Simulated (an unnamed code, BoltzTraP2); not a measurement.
**CsTlI2 (invented, alpha-NaFeO2 type): deformation potentials from strained cells**

Aim: how do the band edges of CsTlI2 (invented, alpha-NaFeO2 type) move and split under small strains? The cell was relaxed beforehand at this level; its volume lies 3.3 % under that of the starting entry.

Calculated with the unnamed code; DFT PBE, scalar-relativistic, plane waves, PAW.

## 1. The starting structure

It takes space group R-3m (No. 166, trigonal). Conventional cell: a = 5.289 Å, b = 5.289 Å, c = 25.964 Å, α = 90.00°, β = 90.00°, γ = 120.00°. Cs has 6 I at 3.87 Å nearest. Nearest to Tl lie 6 I at 3.62 Å. Nearest to I lie 3 Tl at 3.62 Å and 3 Cs at 3.87 Å. Farther neighbours and most contacts between anions are not listed.

Structure file:

```cif
data_structure
_symmetry_space_group_name_H-M 'R-3m:H'
_symmetry_Int_Tables_number 166
_cell_length_a 5.2893
_cell_length_b 5.2893
_cell_length_c 25.9638
_cell_angle_alpha 90.000
_cell_angle_beta 90.000
_cell_angle_gamma 120.000
_cell_volume 629.06
loop_
_atom_site_label
_atom_site_type_symbol
_atom_site_symmetry_multiplicity
_atom_site_Wyckoff_symbol
_atom_site_fract_x
_atom_site_fract_y
_atom_site_fract_z
_atom_site_occupancy
Cs1 Cs 3 a 0.00000 0.00000 0.00000 1
Tl1 Tl 3 b 0.66667 0.33333 0.83333 1
I1 I 6 c 0.33333 0.66667 0.90829 1
```

## 2. Tighter thresholds

The runs that follow take small differences, which need a base closer to rest than an ordinary relaxation gives.

The input, input.yaml:

```yaml
crystal:
  lattice:
    - [2.6446429403, 1.5268853135, 8.6546039645]
    - [-2.6446429403, 1.5268853135, 8.6546039645]
    - [0.0, -3.053770627, 8.6546039645]
  atoms:
    - { symbol: Cs, position: [1.0, 0.0, 0.0] }
    - { symbol: Tl, position: [0.5, 0.5, 0.5] }
    - { symbol: I, position: [0.2416258981, 0.2416258981, 0.2416258981] }
    - { symbol: I, position: [0.7583741019, 0.7583741019, 0.7583741019] }
kpoints:
  mp_grid: { grid: [6, 6, 6] }
hamiltonian:
  xc: pbe
scf:
  occupations: { method: fixed }
output:
  forces: true
  stress: true
  eigenvalues: true
relax:
  adjacent_minimum: "off"
  f_tol: 0.001
  max_steps: 60
  cell: { stress_tol: 0.01 }
```

Started as:

```sh
$ dft run input.yaml --threads 2 --pin off --max-ram 5120MiB --backend cpu --events-out ev --progress --plain --runs-dir out
```

Numbers of over 12 decimals in the logs are rounded to 6 here.

Output:

```text
[...]
cell:  # Å, volume = 209.6872 Å³
    - [2.644643, 1.526885, 8.6546039645]
    - [-2.644643, 1.526885, 8.6546039645]
    - [0.0, -3.053771, 8.6546039645]
  atoms:
    - { symbol: Cs, position: [1.0, 5.551115123125783e-17, 0.0] }
    - { symbol: Tl, position: [0.500000, 0.500000, 0.500000] }
    - { symbol: I, position: [0.2416258981, 0.2416258981, 0.2416258981] }
    - { symbol: I, position: [0.758374, 0.758374, 0.758374] }
[key lines of the parts left out:]
SCF converged after 6 iterations
Free energy (F): -32145.198844 eV
Fermi energy:    2.744772 eV
P = ⅓ Tr σ = -0.0058 GPa (-0.058 kbar)
```

Elapsed: 9 s, on 2 threads of Intel Xeon Platinum 8488C (Sapphire Rapids), shared host; peak memory 0.64 GiB.

Little changed from the start: no atom moved by 0.005 Å and no cell edge by 0.1 %.

Numbers from this step:

```
free energy                         : -32145.1988 eV
pressure                            : -0.005779 GPa
energy per atom                     : -8036.2997 eV
volume per atom                     : 52.42 Å³
VBM k                               : 0.1667, -0.5, -0.1667
CBM k                               : -0.5, -0.5, -0.5
gap on the ground-state mesh        : 3.099 eV
direct gap on the ground-state mesh : 3.172 eV
```

## 3. Curvature at the band edges

Central differences along 13 directions give the curvature at each extremum. Two step lengths are used, which the caption names.

input.yaml, the sections that differ from step 2:

```yaml
scf:
  occupations: { method: gaussian, width: 0.01 }
  n_extra_bands: 10
output:
  eigenvalues: true
  eigenstates:
    kpoints:
      - [-0.5, -0.5, -0.5]
      - [-0.496632736, -0.503367264, -0.5]
      - [-0.498055909, -0.498055909, -0.503888182]
      - [-0.488980616, -0.488980616, -0.488980616]
      - [-0.496244305, -0.501006335, -0.50274936]
      - [-0.498993665, -0.503755695, -0.49725064]
      - [-0.489827104, -0.494589134, -0.492208119]
      - [-0.505410866, -0.510172896, -0.507791881]
      [... 204 more points cut here ...]
checkpoint:
  read: start.run
  write: ck
  compress: false
  write_wavefunctions: false
  write_every: 100000
# crystal, kpoints, hamiltonian: as in step 2
# relax: removed
```

Output:

```text
Warning: checkpoint.read: basis.xc_grid differs: saved 2, current 1 (points along each axis for each point of the dense box; where the key is left out runs that use forces, runs that use the stress, dielectric runs by a finite field, finite-displacement phonons, runs of phonons.displacement_patterns under a GGA or a meta-GGA, phonons by method: dfpt, dielectric runs by the response, runs on support functions, runs on [...]
[...]
--- Band table (eV; the first three rows and the last of 32) ---
  k-point 0: bands = [... 24 lower, 2.2260, 2.2815, 2.2815, 2.3850, 6.1340, 7.2492, 7.2492, 7.5350, ... 6 higher]
  k-point 1: bands = [... 24 lower, 2.0599, 2.3306, 2.3377, 2.6456, 6.3929, 6.7384, 7.3129, 7.9996, ... 6 higher]
  k-point 2: bands = [... 24 lower, 1.8819, 2.2405, 2.3446, 2.6903, 6.4905, 7.3375, 7.4280, 7.9756, ... 6 higher]
  k-point 31: bands = [... 24 lower, 2.1516, 2.3335, 2.3335, 2.6720, 5.8437, 7.0518, 7.0518, 7.7810, ... 6 higher]
[key lines of the parts left out:]
SCF converged after 3 iterations
Free energy (F): -32145.198873 eV
Fermi energy:    4.294259 eV
```

Run time: 21 s. Hardware: 2 threads; peak memory 1 GiB; 41 s of CPU time.

Numbers from this step:

| Item | Value |
| --- | --- |
| free energy | -32145.1989 eV |
| gap | 3.074 eV |
| least direct gap at the extrema | 3.172 eV |

Principal masses from central differences at 0.008 and 0.03 1/Å; none where several bands meet, where no mass tensor could be fitted or where the gap at the point is too small for a parabola. Band extrema:

```
      band               point       k1      k2       k3  valleys in the zone  degeneracy  E - E_VBM (eV)  direct gap there (eV)  m1 (m_e)  m2 (m_e)  m3 (m_e)  DOS mass of one valley (m_e)  conductivity mass (m_e)  non-parabolicity (1/eV)
conduction                   T     -0.5    -0.5     -0.5                    1           1           3.074                  3.172     0.367     0.367     0.878                          0.49                    0.455                        -
conduction                   L        0       0     -0.5                    3           1           3.706                  3.754         -         -         -                             -                        -                        -
   valence  (-0.76,-0.5,-0.24)   0.2363    -0.5  -0.2363                    6           1               0                   4.18     0.817      2.45      3.07                          1.83                     1.53                        -
   valence       (0,0.23,0.23)  -0.0011  0.2321   0.2321                    6           1         -0.0402                  3.551     0.811      2.03      2.37                          1.57                      1.4                        -
```

The refined gap is 3.074 eV, 25 meV under the value on the ground-state mesh, which misses an extremum. Spin–orbit coupling is left out, and with these heavy atoms it can move the edges and change the masses.

## 4. Strained cell: uniform, +0.5 %

Uniform scaling of the cell gives the volume potentials and the stiffness against it.

The cell differs from the one that the last finished run ended in (a 9.178 → 9.223 Å, b 9.178 → 9.223 Å, c 9.178 → 9.223 Å).

The input, input.yaml:

```yaml
crystal:
  lattice:
    - [2.657866155, 1.5345197401, 8.6978769843]
    - [-2.657866155, 1.5345197401, 8.6978769843]
    - [0.0, -3.0690394801, 8.6978769843]
  atoms:
    - { symbol: Cs, position: [1.0, 0.0, 0.0] }
    - { symbol: Tl, position: [0.5, 0.5, 0.5] }
    - { symbol: I, position: [0.2416258981, 0.2416258981, 0.2416258981] }
    - { symbol: I, position: [0.7583741019, 0.7583741019, 0.7583741019] }
kpoints:
  mp_grid: { grid: [6, 6, 6] }
hamiltonian:
  xc: pbe
scf:
  occupations: { method: gaussian, width: 0.01 }
  n_extra_bands: 7
output:
  forces: true
  stress: true
  eigenvalues: true
  eigenstates:
    kpoints:
      - [0.5, 0.5, 0.5]
      - [0.0, 0.0, 0.5]
      - [0.0, 0.5, 0.0]
      - [0.5, 0.0, 0.0]
      - [-0.236304066, 0.5, 0.236304066]
      - [-0.236304066, 0.236304066, 0.5]
      - [0.5, -0.236304066, 0.236304066]
  write_potential: true
  volumetric_format: npy
relax:
  adjacent_minimum: "off"
  f_tol: 0.002
  max_steps: 30
```

Output:

```text
[...]
--- Relaxed structure (2 steps of the walk, 2 accepted, 0 SCFs on fresh bases) ---
  F+E_penalty+E_count = -32145.19719692 eV   max|allowed force component| = 3.270e-5 eV/Å
  atoms:
    - { symbol: Cs, position: [1.0, 5.551115123125783e-17, -1.1102230246251565e-16] }
    - { symbol: Tl, position: [0.500000, 0.500000, 0.500000] }
    - { symbol: I, position: [0.241626, 0.241626, 0.241626] }
    - { symbol: I, position: [0.758374, 0.758374, 0.758374] }
[key lines of the parts left out:]
SCF converged after 2 iterations
Free energy (F): -32145.197197 eV
Fermi energy:    4.159704 eV
P = ⅓ Tr σ = -0.1594 GPa (-1.594 kbar)
```

Elapsed: 8.6 s, on 2 threads; peak memory 0.66 GiB; 17 s of CPU time.

Hardly anything moved in the relaxation; the energy changed by under 0.2 meV an atom.

From the run's Fermi level; bands 1 to 28 are filled. Levels at the listed points:

```
     k1       k2      k3  band 26 (eV)  band 27 (eV)  band 28 (eV)  band 29 (eV)  band 30 (eV)  band 31 (eV)
    0.5      0.5     0.5        -1.938        -1.938        -1.623         1.552         2.757         2.757
      0        0     0.5        -1.971        -1.931        -1.576         2.181         3.158         3.179
      0      0.5       0        -1.971        -1.931        -1.576         2.181         3.158         3.179
    0.5        0       0        -1.971        -1.931        -1.576         2.181         3.158         3.179
-0.2363      0.5  0.2363        -1.962         -1.96        -1.529         2.648         2.738         3.149
-0.2363   0.2363     0.5        -1.962         -1.96        -1.529         2.648         2.738         3.149
    0.5  -0.2363  0.2363        -1.962         -1.96        -1.529         2.648         2.738         3.149
```

The pressure is -0.16 GPa.

## 5. Strained cell: uniform, -0.5 %

The opposite sign, so that central differences cancel the even orders.

The cell differs from the one that the last finished run ended in (a 9.223 → 9.132 Å, b 9.223 → 9.132 Å, c 9.223 → 9.132 Å).

Changes to input.yaml since step 4:

```diff
@@ -2,5 +2,5 @@
   lattice:
-    - [2.657866155, 1.5345197401, 8.6978769843]
-    - [-2.657866155, 1.5345197401, 8.6978769843]
-    - [0.0, -3.0690394801, 8.6978769843]
+    - [2.6314197256, 1.5192508869, 8.6113309447]
+    - [-2.6314197256, 1.5192508869, 8.6113309447]
+    - [0.0, -3.0385017739, 8.6113309447]
   atoms:
```

Output:

```text
[...]
Crystal: 4 atoms, lattice volume = 206.558 Å³
Basis set: ecut = 420 eV, 4049 PW (Γ), FFT grids on a1−a2, a2, −a2+a3, exchange–correlation on 72×128×72 points (8 copies of the dense FFT grid, shifted against one another)
Bands: 35, of which v1, the nominal top of the filled ones, is band 28 counted from 1 (27 counted from 0)
Symmetry: 12 space group operations
[...]
--- Relaxed structure (2 steps of the walk, 2 accepted, 0 SCFs on fresh bases) ---
  F+E_penalty+E_count = -32145.19735363 eV   max|allowed force component| = 4.735e-4 eV/Å
  atoms:
    - { symbol: Cs, position: [1.0, 5.551115123125783e-17, 0.0] }
    - { symbol: Tl, position: [0.500000, 0.500000, 0.5] }
    - { symbol: I, position: [0.2416258981, 0.2416258981, 0.241626] }
    - { symbol: I, position: [0.758374, 0.758374, 0.7583741019] }
[key lines of the parts left out:]
SCF converged after 3 iterations
Free energy (F): -32145.197354 eV
Fermi energy:    4.432027 eV
P = ⅓ Tr σ = 0.1608 GPa (1.608 kbar)
```

Wall time 8.6 s (2 threads); peak memory 0.65 GiB.

No atom moved by 0.005 Å in the relaxation.

From the run's Fermi level; bands 1 to 28 are filled. Levels at the listed points:

```
     k1       k2      k3  band 26 (eV)  band 27 (eV)  band 28 (eV)  band 29 (eV)  band 30 (eV)  band 31 (eV)
    0.5      0.5     0.5        -1.984        -1.984        -1.621         1.546         2.757         2.757
      0        0     0.5         -2.01        -1.972        -1.566         2.182         3.185         3.217
      0      0.5       0         -2.01        -1.972        -1.566         2.182         3.185         3.217
    0.5        0       0         -2.01        -1.972        -1.566         2.182         3.185         3.217
-0.2363      0.5  0.2363        -2.003        -2.002        -1.518         2.664          2.77          3.19
-0.2363   0.2363     0.5        -2.003        -2.002        -1.518         2.664          2.77          3.19
    0.5  -0.2363  0.2363        -2.003        -2.002        -1.518         2.664          2.77          3.19
```

The pressure is 0.16 GPa.

## 6. Strained cell: along x, +0.5 %

A stretch along x gives the potentials and stresses for that axis.

The cell differs from the one that the last finished run ended in (a 9.132 → 9.181 Å, b 9.132 → 9.181 Å, c 9.132 → 9.178 Å).

Changes to input.yaml since step 5:

```diff
@@ -2,5 +2,5 @@
   lattice:
-    - [2.6314197256, 1.5192508869, 8.6113309447]
-    - [-2.6314197256, 1.5192508869, 8.6113309447]
-    - [0.0, -3.0385017739, 8.6113309447]
+    - [2.657866155, 1.5268853135, 8.6546039645]
+    - [-2.657866155, 1.5268853135, 8.6546039645]
+    - [0.0, -3.053770627, 8.6546039645]
   atoms:
```

Output:

```text
[...]
Crystal: 4 atoms, lattice volume = 210.736 Å³
Basis set: ecut = 420 eV, 4139 PW (Γ), FFT grids on a1−a2, a2, −a2+a3, exchange–correlation on 72×128×72 points (8 copies of the dense FFT grid, shifted against one another)
Bands: 35, of which v1, the nominal top of the filled ones, is band 28 counted from 1 (27 counted from 0)
Symmetry: 4 space group operations
[...]
--- Relaxed structure (2 steps of the walk, 2 accepted, 0 SCFs on fresh bases) ---
  F+E_penalty+E_count = -32145.19853756 eV   max|allowed force component| = 1.107e-3 eV/Å
  atoms:
    - { symbol: Cs, position: [1.0, -5.551115123125783e-17, 0.0] }
    - { symbol: Tl, position: [0.5, 0.5, 0.5] }
    - { symbol: I, position: [0.241626, 0.241626, 0.241626] }
    - { symbol: I, position: [0.7583741019, 0.7583741019, 0.7583741019] }
[key lines of the parts left out:]
SCF converged after 3 iterations
Free energy (F): -32145.198538 eV
Fermi energy:    4.247822 eV
P = ⅓ Tr σ = -0.0578 GPa (-0.578 kbar)
```

Elapsed: 17 s, on 2 threads; peak memory 0.79 GiB.

No atom moved by 0.005 Å in the relaxation.

From the run's Fermi level; bands 1 to 28 are filled. Levels at the listed points:

```
     k1       k2      k3  band 26 (eV)  band 27 (eV)  band 28 (eV)  band 29 (eV)  band 30 (eV)  band 31 (eV)
    0.5      0.5     0.5        -1.958        -1.951        -1.623         1.548         2.745          2.76
      0        0     0.5        -1.982        -1.949        -1.575         2.171         3.159         3.199
      0      0.5       0        -1.982        -1.942         -1.57         2.186         3.171         3.194
    0.5        0       0        -1.982        -1.942         -1.57         2.186         3.171         3.194
-0.2363      0.5  0.2363        -1.973        -1.971        -1.526         2.648          2.75         3.164
-0.2363   0.2363     0.5        -1.972        -1.971        -1.522         2.659         2.756         3.159
    0.5  -0.2363  0.2363        -1.973        -1.971        -1.526         2.648          2.75         3.164
```

## 7. Strained cell: along x, -0.5 %

The same strain reversed: the difference of the two runs gives the linear term.

The cell differs from the one that the last finished run ended in (γ 33.7 → 33.3°; other edges change by under 0.2 %).

Changes to input.yaml since step 6:

```diff
@@ -2,4 +2,4 @@
   lattice:
-    - [2.657866155, 1.5268853135, 8.6546039645]
-    - [-2.657866155, 1.5268853135, 8.6546039645]
+    - [2.6314197256, 1.5268853135, 8.6546039645]
+    - [-2.6314197256, 1.5268853135, 8.6546039645]
     - [0.0, -3.053770627, 8.6546039645]
```

Output:

```text
[...]
Crystal: 4 atoms, lattice volume = 208.639 Å³
Basis set: ecut = 420 eV, 4119 PW (Γ), FFT grids on a1−a2, a2, −a2+a3, exchange–correlation on 72×128×72 points (8 copies of the dense FFT grid, shifted against one another)
Bands: 35, of which v1, the nominal top of the filled ones, is band 28 counted from 1 (27 counted from 0)
Symmetry: 4 space group operations
[...]
--- Relaxed structure (2 steps of the walk, 2 accepted, 0 SCFs on fresh bases) ---
  F+E_penalty+E_count = -32145.19861020 eV   max|allowed force component| = 6.136e-4 eV/Å
  atoms:
    - { symbol: Cs, position: [1.0, 0.0, 5.551115123125783e-17] }
    - { symbol: Tl, position: [0.500000, 0.500000, 0.500000] }
    - { symbol: I, position: [0.241626, 0.241626, 0.241626] }
    - { symbol: I, position: [0.758374, 0.758374, 0.758374] }
[key lines of the parts left out:]
SCF converged after 3 iterations
Free energy (F): -32145.198610 eV
Fermi energy:    4.341912 eV
P = ⅓ Tr σ = 0.0481 GPa (0.481 kbar)
```

The job ended after 16 s (2 threads; peak memory 0.79 GiB; 32 s of CPU time).

No atom moved by 0.005 Å in the relaxation.

From the run's Fermi level; bands 1 to 28 are filled. Levels at the listed points:

```
     k1       k2      k3  band 26 (eV)  band 27 (eV)  band 28 (eV)  band 29 (eV)  band 30 (eV)  band 31 (eV)
    0.5      0.5     0.5        -1.971        -1.964        -1.621          1.55         2.754          2.77
      0        0     0.5            -2        -1.954        -1.569         2.192         3.184         3.198
      0      0.5       0            -2        -1.962        -1.574         2.177         3.169         3.204
    0.5        0       0            -2        -1.962        -1.574         2.177         3.169         3.204
-0.2363      0.5  0.2363        -1.993        -1.991        -1.522         2.663         2.758         3.175
-0.2363   0.2363     0.5        -1.993        -1.991        -1.527         2.652         2.752         3.179
    0.5  -0.2363  0.2363        -1.993        -1.991        -1.522         2.663         2.758         3.175
```

## 8. Strained cell: along z, +0.5 %

A stretch along z gives the potentials and stresses for that axis.

The cell differs from the one that the last finished run ended in (a 9.174 → 9.218 Å, b 9.174 → 9.218 Å, c 9.178 → 9.218 Å).

Changes to input.yaml since step 7:

```diff
@@ -2,5 +2,5 @@
   lattice:
-    - [2.6314197256, 1.5268853135, 8.6546039645]
-    - [-2.6314197256, 1.5268853135, 8.6546039645]
-    - [0.0, -3.053770627, 8.6546039645]
+    - [2.6446429403, 1.5268853135, 8.6978769843]
+    - [-2.6446429403, 1.5268853135, 8.6978769843]
+    - [0.0, -3.053770627, 8.6978769843]
   atoms:
```

Output:

```text
[...]
Crystal: 4 atoms, lattice volume = 210.736 Å³
Basis set: ecut = 420 eV, 4145 PW (Γ), FFT grids on a1−a2, a2, −a2+a3, exchange–correlation on 72×128×72 points (8 copies of the dense FFT grid, shifted against one another)
Bands: 35, of which v1, the nominal top of the filled ones, is band 28 counted from 1 (27 counted from 0)
Symmetry: 12 space group operations
[...]
--- Relaxed structure (2 steps of the walk, 2 accepted, 0 SCFs on fresh bases) ---
  F+E_penalty+E_count = -32145.19857331 eV   max|allowed force component| = 1.650e-3 eV/Å
  atoms:
    - { symbol: Cs, position: [1.0, 5.551115123125783e-17, 5.551115123125783e-17] }
    - { symbol: Tl, position: [0.5, 0.5, 0.500000] }
    - { symbol: I, position: [0.241626, 0.241626, 0.2416258981] }
    - { symbol: I, position: [0.758374, 0.758374, 0.7583741019] }
[key lines of the parts left out:]
SCF converged after 3 iterations
Free energy (F): -32145.198573 eV
Fermi energy:    4.252637 eV
P = ⅓ Tr σ = -0.0592 GPa (-0.592 kbar)
```

The job ended after 8.8 s (2 threads; peak memory 0.63 GiB).

From the run's Fermi level; bands 1 to 28 are filled. Levels at the listed points:

```
     k1       k2      k3  band 26 (eV)  band 27 (eV)  band 28 (eV)  band 29 (eV)  band 30 (eV)  band 31 (eV)
    0.5      0.5     0.5        -1.952        -1.952        -1.621         1.554         2.767         2.767
      0        0     0.5         -1.99        -1.946        -1.578         2.182         3.165         3.186
      0      0.5       0         -1.99        -1.946        -1.578         2.182         3.165         3.186
    0.5        0       0         -1.99        -1.946        -1.578         2.182         3.165         3.186
-0.2363      0.5  0.2363        -1.982         -1.98        -1.528         2.655         2.742         3.162
-0.2363   0.2363     0.5        -1.982         -1.98        -1.528         2.655         2.742         3.162
    0.5  -0.2363  0.2363        -1.982         -1.98        -1.528         2.655         2.742         3.162
```

[end of part 1 of 2]

[Launcher and loader lines and one remark on files are left out of these logs.]

[Logs are printed without paths, hosts, clocks, repeated set-up lines and the standing remarks that a program may print on its own settings, such as how far it seeks lower states.]

[Hosts, paths, dates, database ids (printed as entryN), source tags and the programs' standing remarks are cut or masked in the printed files.]
